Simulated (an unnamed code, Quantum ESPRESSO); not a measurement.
Records of electronic-structure calculations.

```xyz
6
Lattice="3.830 0.000 0.000 0.000 3.830 0.000 0.000 0.000 5.417" Properties=species:S:1:pos:R:3 pbc="T T T" subject="Complex bands of CaF2, fluorite type, lattice constant set to 5.417 Å" method="plane-wave DFT, LDA, GBRV ultrasoft pseudopotentials (and 2 further levels or steps)" program="Quantum ESPRESSO 7.5 and the unnamed code" settings_of_one_run="cutoff 40 Ry, fixed occupations, nbnd 28, SCF threshold 1.00e-9 Ry, gbrv-lda-1.5 potentials, 6×6×6 k-mesh, mpi ranks 2, pools 2, omp threads 1" notes="A semilocal gap is too small, often by a third to a half and by more in narrow-gap crystals, so real barriers decay faster." gap_on_the_scf_mesh="7.05 eV" smallest_kappa_at_mid_gap_among_the_four_k_points_at_the_zone_centre="0.505 Å⁻¹" peak_of_the_smallest_kappa_in_the_stop_band_at_the_zone_centre="0.505 Å⁻¹" peak_of_the_smallest_kappa_in_the_stop_band_at_1_over_2_0="0.700 Å⁻¹" peak_of_the_smallest_kappa_in_the_stop_band_at_1_over_2_1_over_2="0.855 Å⁻¹" peak_of_the_smallest_kappa_in_the_stop_band_at_1_over_4_0="0.597 Å⁻¹" energy_of_the_peak_at_the_zone_centre_over_the_highest_filled_level="3.30 eV" peak_at_the_zone_centre_by_dft="0.507 Å⁻¹"
Ca    0.000    0.000    0.000
F     1.915    0.000    1.354
F     0.000    1.915    1.354
Ca    1.915    1.915    2.708
F     1.915    0.000    4.063
F     0.000    1.915    4.063
```

Wall times in the study that this comes from, which may hold more runs than are used here (LDA, CaF2, 6 atoms), on shared hosts:

| program | run | k-mesh | cutoff | hardware | wall time |
| --- | --- | --- | --- | --- | --- |
| unnamed code | SCF and transmission | 6×6×6 | 420 eV | 2 threads of AMD EPYC 9R45 (Zen 5) | 8.1 s |

Each time is that of one step. Some steps read the files of earlier runs, which need not all be listed here.

[Logs are printed without paths, hosts, clocks, repeated set-up lines and the standing remarks that a program may print on its own settings, such as how far it seeks lower states.]

[Hosts, paths, dates, database ids (printed as entryN), source tags and the programs' standing remarks are cut or masked in the printed files.]

[Maps of the electrostatic potential energy from the unnamed code leave out the sawtooth potential of an applied field or a dipole correction, so their vacuum need not be flat; planar profiles and work functions include it.]
